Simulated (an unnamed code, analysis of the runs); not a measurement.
# Scatterers in a linear Ga chain, part 2 of 3

Which defect blocks the current most, and in which spin?

unnamed code; DFT PBE, plane waves, PAW; relaxation of a chain's period (the session's first sound run).

So far, conductance of the junction (G₀): step 4 (the open system, 14 atoms) 1.25.

## (5) Landauer integrals, 14 atoms

This step: Landauer integrals over the computed T(E), interpolated linearly between its energies (analysis of the runs above).

Conductance and thermopower are moments of T(E) over the thermal window; sliding the window along E stands for a gate that leaves T(E) rigid.

This step gave:

```yaml
conductance_at_300_k_interpolated_from_t_e: 1.253 G₀
thermopower_at_300_k: -1.325 μV/K
lorenz_number_over_l0: 0.9712
```

T(E) held rigid; rough near sharp steps of T(E). The conductance at 300 K by shift of the leads' level:

shift of the leads' level (eV), log10 conductance at 300 K (G₀) and a bar from the least value:
```
    -1.65       -0.4 ##################
    -1.60       -0.4 ##################
    -1.50       -0.7 ##############
    -1.45       -1.0 #########
    -1.40       -1.6 
    -0.45       -1.1 ########
    -0.40       -0.7 #############
    -0.35       -0.5 #################
    -0.25       -0.1 ######################
    -0.20        0.0 #######################
    -0.15        0.0 ########################
    -0.05        0.1 #########################
     0.00        0.1 #########################
     0.05        0.1 #########################
     0.15        0.1 #########################
     0.20        0.1 #########################
     0.25        0.1 ##########################
     0.35        0.2 ###########################
     0.40        0.2 ###########################
     0.45        0.2 ###########################
     0.50        0.2 ############################
     0.60        0.3 ############################
     0.65        0.3 ############################
     0.70        0.3 ############################
     0.80        0.3 #############################
     0.85        0.3 #############################
     0.90        0.3 #############################
     1.00        0.3 #############################
     1.05        0.4 #############################
     1.10        0.4 #############################
     1.20        0.4 ##############################
     1.25        0.4 ##############################
     1.30        0.4 ##############################
     1.40        0.4 ##############################
     1.45        0.4 ##############################
     1.50        0.4 ##############################
     1.60        0.4 ##############################
     1.65        0.4 ##############################
```

T(E) held rigid; rough near sharp steps of T(E). Thermopower at 300 K against shift of the leads' level:

```
shift of the leads' level (eV)  thermopower at 300 K (μV/K)
                         -1.65                         11.4
                         -1.55                         34.7
                         -1.50                         70.8
                         -1.40                          266
                         -0.45                         -165
                         -0.40                        -95.3
                         -0.30                        -53.8
                         -0.20                        -27.0
                         -0.10                        -10.1
                         -0.05                        -4.99
                          0.05                         1.02
                          0.15                         1.25
                          0.20                        -3.25
                          0.30                        -12.9
                          0.40                        -7.34
                          0.45                        -6.06
                          0.55                        -4.76
                          0.65                        -3.93
                          0.70                        -3.59
                          0.80                        -3.01
                          0.90                        -2.56
                          0.95                        -2.38
                          1.05                        -2.07
                          1.15                        -1.82
                          1.25                        -1.59
                          1.30                        -1.47
                          1.40                        -1.23
                          1.50                       -0.952
                          1.55                       -0.792
                          1.65                       -0.413
```

The two levels move by half the bias each and T(E) is held rigid. The current from the zero-bias T(E) by bias:

```
bias (V)  current from the zero-bias T(E) (μA)
   0.000                                     0
   0.100                                  9.68
   0.200                                  19.2
   0.300                                  28.3
   0.400                                  36.8
   0.500                                  44.8
   0.600                                  52.4
   0.700                                  59.8
   0.800                                  66.9
   0.900                                  73.8
   1.000                                  80.7
   1.100                                  87.6
   1.200                                  94.7
   1.300                                   102
   1.400                                   110
   1.500                                   117
   1.600                                   125
   1.700                                   133
   1.800                                   141
   1.900                                   150
   2.000                                   158
```

By hand, Mott's formula: S = −(π²k²T/3e) d ln T/dE, and π²k²T/3e = 7.33 μV/K × eV at 300 K. The computed T is 1.22 at -0.075 eV and 1.25 at +0.065 eV, so d ln T/dE ≈ 0.172 per eV and S ≈ -1.26 μV/K, against -1.32 from the integrals.

The thermopower is -1.32 μV/K. The Lorenz ratio is 0.97, where the Wiedemann-Franz law gives 1. Moving the level by up to 0.1 eV either way gives -10 to 2.0 μV/K.

## (6) Relaxing the junction, 14 atoms

This step: DFT PBE, plane waves, PAW; relaxation of a junction in a chain, ends held (unnamed code).

System of this step: linear Ga chain, two Ga replaced by Li, 3 periods apart. The cell holds 14 atoms: 12 Ga and 2 Li. Cell: a = 7.500 Å, b = 7.500 Å, c = 32.255 Å, α = 90.0°, β = 90.0°, γ = 90.0°. Regions: held atoms, 8 atoms (8 Ga); free atoms, 6 atoms (4 Ga and 2 Li). Vacuum lies along a and b. The structure's axis is c.

6 atoms at the defect are free to relax, while 8 stay where the perfect chain has them, so that the ends still repeat as a lead.

input.yaml

```yaml
crystal:
  lattice:
    - [7.5, 0.0, 0.0]
    - [0.0, 7.5, 0.0]
    - [0.0, 0.0, 32.255056909]
  atoms:
    - { symbol: Ga, position: [0.5, 0.5, 0.0] }
    - { symbol: Ga, position: [0.5, 0.5, 0.070950241] }
    - { symbol: Ga, position: [0.5, 0.5, 0.141900482] }
    - { symbol: Ga, position: [0.5, 0.5, 0.212850723] }
    - { symbol: Ga, position: [0.5, 0.5, 0.283800964] }
    - { symbol: Ga, position: [0.5, 0.5, 0.354751206] }
    - { symbol: Li, position: [0.5, 0.5, 0.427375603] }
    - { symbol: Ga, position: [0.5, 0.5, 0.5] }
    - { symbol: Ga, position: [0.5, 0.5, 0.570950241] }
    - { symbol: Li, position: [0.5, 0.5, 0.643574638] }
    - { symbol: Ga, position: [0.5, 0.5, 0.716199036] }
    - { symbol: Ga, position: [0.5, 0.5, 0.787149277] }
    - { symbol: Ga, position: [0.5, 0.5, 0.858099518] }
    - { symbol: Ga, position: [0.5, 0.5, 0.929049759] }
kpoints:
  mp_grid: { grid: [1, 1, 2] }
scf:
  occupations: { method: fermi_dirac, width: 0.05 }
hamiltonian:
  xc: pbe
relax:
  constraints: [{ sites: [0, 1, 2, 3, 10, 11, 12, 13] }]
  f_tol: 0.03
  max_steps: 40
```

Run with:

```console
$ dft run input.yaml --threads 4 --pin off --max-ram 8192MiB --backend cpu --events-out ev --progress --plain --runs-dir out
```

Wall time 24 s (4 threads of Arm Neoverse V1, shared host); peak memory 2.2 GiB.

The steps of the relaxation:

```
step  energy less that of the first step (eV)  largest force component (eV/Å)
   1                                   0.0000                          1.2796
   2                                  -0.0927                          0.3077
   3                                  -0.0993                          0.0119
   4                                  -0.0993                          0.0123
```

The atoms that moved most (Å):

```
atom     dx     dy      dz  length
 Ga8  0.000  0.000  -0.084   0.084
 Li7  0.000  0.000  -0.079   0.079
 Ga5  0.000  0.000  -0.058   0.058
 Ga6  0.000  0.000  -0.047   0.047
 Ga9  0.000  0.000   0.042   0.042
Li10  0.000  0.000   0.036   0.036
```

Numbers from this step:

| Property | Result |
| --- | --- |
| energy at zero smearing | -45787.9152 eV |

The largest force component on a free atom ends at 0.012 eV/Å, under the limit of 0.03. The first Li ends nearest to Ga at 2.31 Å and Ga at 2.34 Å.

## (7) Transmission between the leads, 14 atoms

This step: DFT PBE, plane waves, PAW; transmission of a junction in a chain (unnamed code).

The transmission is computed for this geometry in the same way.

input.yaml

```yaml
crystal:
  lattice:
    - [7.5, 0.0, 0.0]
    - [0.0, 7.5, 0.0]
    - [0.0, 0.0, 32.255056909]
  atoms:
    - { symbol: Ga, position: [0.5, 0.5, 1.0e-10] }
    - { symbol: Ga, position: [0.5, 0.5, 0.0709502411] }
    - { symbol: Ga, position: [0.5, 0.5, 0.1419004821] }
    - { symbol: Ga, position: [0.5, 0.5, 0.2128507231] }
    - { symbol: Ga, position: [0.5, 0.5, 0.281997168] }
    - { symbol: Ga, position: [0.5, 0.5, 0.3532993814] }
    - { symbol: Li, position: [0.5, 0.5, 0.4249303636] }
    - { symbol: Ga, position: [0.5, 0.5, 0.4974048055] }
    - { symbol: Ga, position: [0.5, 0.5, 0.5722448815] }
    - { symbol: Li, position: [0.5, 0.5, 0.6446788375] }
    - { symbol: Ga, position: [0.5, 0.5, 0.7161990356] }
    - { symbol: Ga, position: [0.5, 0.5, 0.7871492771] }
    - { symbol: Ga, position: [0.5, 0.5, 0.8580995181] }
    - { symbol: Ga, position: [0.5, 0.5, 0.9290497591] }
kpoints:
  mp_grid: { grid: [1, 1, 4] }
scf:
  occupations: { method: fermi_dirac, width: 0.05 }
hamiltonian:
  xc: pbe
output:
  transmission:
    e_range: [-2, 2]
    de: 0.035
    kmesh: [1, 1]
    reduced_basis: true
    leads: [[13, 0]]
  dos: { projected: true, e_range: [-4, 3] }
  write_potential: true
  write_density: true
  volumetric_format: npy
```

Run time: 45 s. Hardware: 4 threads; peak memory 2.3 GiB; 2.7 min of CPU time.

This step gave:

| Quantity | Value |
| --- | --- |
| energy at zero smearing | -45787.9153 eV |
| transmission at the energy nearest the Fermi level, one spin | 0.3688 |
| step of the lead's Hamiltonian | 113.7 meV |
| conductance of the junction | 0.6088 G₀ |

Table of transmission, one spin by energy, zero at the Fermi level:

energy (eV), transmission, one spin and a bar:
```
   -2.000       0.00 
   -1.790       0.00 
   -1.615       0.00 
   -1.405       0.00 
   -1.195       0.00 
   -0.985       0.00 
   -0.810       0.00 
   -0.600       0.00 
   -0.390       0.00 
   -0.215       0.01 
   -0.005       0.37 ######
    0.065       1.94 ##############################
    0.205       0.18 ###
    0.415       0.05 #
    0.590       0.04 #
    0.800       0.04 #
    1.010       0.05 #
    1.185       0.08 #
    1.395       0.16 ##
    1.605       0.39 ######
    1.815       1.20 ###################
```

Table of open channels of the lead, one spin by energy, zero at the Fermi level:

energy (eV), open channels of the lead, one spin and a bar:
```
   -2.000       1.00 ##########
   -1.790       1.00 ##########
   -1.615       1.00 ##########
   -1.405       0.00 
   -1.195       0.00 
   -0.985       0.00 
   -0.810       0.00 
   -0.600       0.00 
   -0.390       2.00 ####################
   -0.215       2.00 ####################
   -0.005       2.00 ####################
    0.205       2.00 ####################
    0.415       3.00 ##############################
    0.590       3.00 ##############################
    0.800       3.00 ##############################
    1.010       3.00 ##############################
    1.185       3.00 ##############################
    1.395       3.00 ##############################
    1.605       3.00 ##############################
    1.815       3.00 ##############################
```

Projected DOS an atom over height of the atomic layer and energy from the Fermi level. Layers: Ga Ga Ga Ga Ga Ga Li Ga Ga Li Ga Ga Ga Ga (hydrogen named only where alone); broadened by a Gaussian of 0.15 eV, since few k-points sample the long cell.

Values in states/eV, 22 rows by 14 columns, each cell a mean:
```
0.88 0.85 0.69 0.82 0.42 0.87 0.07 0.37 0.38 0.08 0.86 0.45 0.86 0.68
1.30 1.25 0.74 1.65 0.20 1.76 0.07 0.17 0.19 0.08 1.60 0.23 1.67 0.71
0.69 0.66 0.42 1.02 0.07 1.26 0.01 0.12 0.13 0.01 1.12 0.07 1.03 0.39
0.36 0.44 1.24 0.26 0.42 1.29 0.00 0.18 0.17 0.00 1.29 0.40 0.33 1.27
0.58 0.66 1.29 0.31 0.75 1.49 0.00 1.17 1.16 0.00 1.51 0.76 0.38 1.32
1.21 1.20 0.53 0.72 1.68 1.57 0.00 4.07 4.04 0.00 1.69 1.76 0.71 0.56
1.36 1.32 1.28 1.78 2.28 1.76 0.10 2.85 2.85 0.10 1.86 2.31 1.75 1.35
1.86 1.87 1.75 1.57 1.28 0.81 0.31 2.04 2.04 0.32 0.81 1.23 1.51 1.73
0.59 0.60 0.49 0.35 0.22 0.16 0.11 0.61 0.60 0.11 0.15 0.20 0.32 0.47
0.20 0.21 0.21 0.25 0.22 0.48 0.09 0.04 0.04 0.09 0.44 0.21 0.25 0.20
0.28 0.28 0.29 0.36 0.32 0.73 0.14 0.04 0.04 0.13 0.67 0.31 0.36 0.28
0.12 0.12 0.13 0.19 0.20 0.48 0.07 0.01 0.01 0.07 0.47 0.19 0.21 0.13
0.20 0.19 0.23 0.36 0.39 0.98 0.14 0.02 0.02 0.14 0.99 0.39 0.40 0.24
0.06 0.06 0.07 0.11 0.12 0.29 0.04 0.01 0.01 0.04 0.29 0.12 0.12 0.07
0.00 0.00 0.00 0.00 0.00 0.01 0.00 0.00 0.00 0.00 0.01 0.00 0.00 0.00
0.01 0.01 0.01 0.01 0.01 0.01 0.00 0.00 0.00 0.00 0.01 0.01 0.01 0.01
0.28 0.28 0.24 0.18 0.15 0.29 0.03 0.00 0.00 0.03 0.29 0.15 0.18 0.23
0.54 0.55 0.46 0.35 0.28 0.56 0.06 0.01 0.01 0.06 0.57 0.29 0.34 0.45
0.11 0.11 0.10 0.07 0.06 0.12 0.01 0.00 0.00 0.01 0.12 0.06 0.07 0.09
0.01 0.01 0.01 0.01 0.00 0.01 0.00 0.00 0.00 0.00 0.01 0.01 0.01 0.01
0.13 0.13 0.17 0.16 0.13 0.16 0.01 0.01 0.01 0.01 0.18 0.14 0.16 0.17
0.53 0.53 0.67 0.62 0.51 0.65 0.04 0.04 0.04 0.05 0.72 0.57 0.63 0.67
```
Columns: height of the atomic layer (Å) from 3.2e-9 to 30.0; rows upwards: energy from the Fermi level (eV) from -3.98 to 1.47.

The conductance is 0.609 G₀, with 2 channels a spin open in the lead; the transmission at the nearest energy alone would give 0.369 G₀, so T(E) varies within the thermal window. The lead's Hamiltonian steps by 113.7 meV, which the program calls too much for a lead. The largest term of the program's error estimate is 474 %.

## (8) Conductance and thermopower from T(E), 14 atoms

This step: Landauer integrals over the computed T(E), interpolated linearly between its energies (analysis of the runs above).

Numbers from this step:

```
conductance at 300 K, interpolated from T(E) : 0.6190 G₀
thermopower at 300 K                         : -104.2 μV/K
Lorenz number over L0                        : 0.6490
```

T(E) held rigid; rough near sharp steps of T(E). Conductance at 300 K against shift of the leads' level:

```
shift of the leads' level (eV)  conductance at 300 K (G₀)
                        -0.250                    0.00725
                        -0.200                     0.0176
                        -0.100                     0.0991
                        -0.050                      0.251
                         0.000                      0.619
                         0.100                       1.08
                         0.150                      0.603
                         0.200                      0.278
                         0.250                      0.143
                         0.350                     0.0644
                         0.400                     0.0515
                         0.450                     0.0441
                         0.550                     0.0374
                         0.600                     0.0362
                         0.650                     0.0359
                         0.750                     0.0374
                         0.800                     0.0392
                         0.850                     0.0416
                         0.950                     0.0487
                         1.000                     0.0535
                         1.050                     0.0595
                         1.150                     0.0757
                         1.200                     0.0867
                         1.250                      0.100
                         1.300                      0.117
                         1.400                      0.166
                         1.450                      0.202
                         1.500                      0.248
                         1.600                      0.392
                         1.650                      0.504
```

T(E) held rigid; rough near sharp steps of T(E). Thermopower at 300 K against shift of the leads' level:

shift of the leads' level (eV), thermopower at 300 K (μV/K) and a bar from the least value:
```
   -0.250       -153 
   -0.150       -148 #
   -0.050       -145 #
    0.000       -104 #####
    0.100         40 ######################
    0.200        116 ##############################
    0.300         66 #########################
    0.400         29 ####################
    0.450         19 ###################
    0.550          7 ##################
    0.650          0 #################
    0.750         -6 ################
    0.850        -10 ################
    0.950        -13 ################
    1.000        -15 ###############
    1.100        -18 ###############
    1.200        -21 ###############
    1.300        -24 ##############
    1.400        -28 ##############
    1.450        -30 ##############
    1.550        -34 #############
    1.650        -39 #############
```

The two levels move by half the bias each and T(E) is held rigid. Table of current from the zero-bias T(E) by bias:

```
bias (V)  current from the zero-bias T(E) (μA)
   0.000                                     0
   0.100                                  5.01
   0.200                                  10.2
   0.300                                  13.7
   0.400                                  15.4
   0.500                                  16.3
   0.600                                  16.7
   0.700                                  17.0
   0.800                                  17.2
   0.900                                  17.4
   1.000                                  17.6
   1.100                                  17.7
   1.200                                  17.9
   1.300                                  18.0
   1.400                                  18.1
   1.500                                  18.3
   1.600                                  18.4
   1.700                                  18.6
   1.800                                  18.8
   1.900                                  18.9
   2.000                                  19.1
```

The thermopower is -104 μV/K. The Lorenz ratio is 0.65, where the Wiedemann-Franz law gives 1. Moving the level by up to 0.1 eV either way gives -153 to 40 μV/K.

(Part 2 of 3 ends here.)

[Logs are printed without paths, hosts, clocks, repeated set-up lines and the standing remarks that a program may print on its own settings, such as how far it seeks lower states.]

[Hosts, paths, dates, database ids (printed as entryN), source tags and the programs' standing remarks are cut or masked in the printed files.]
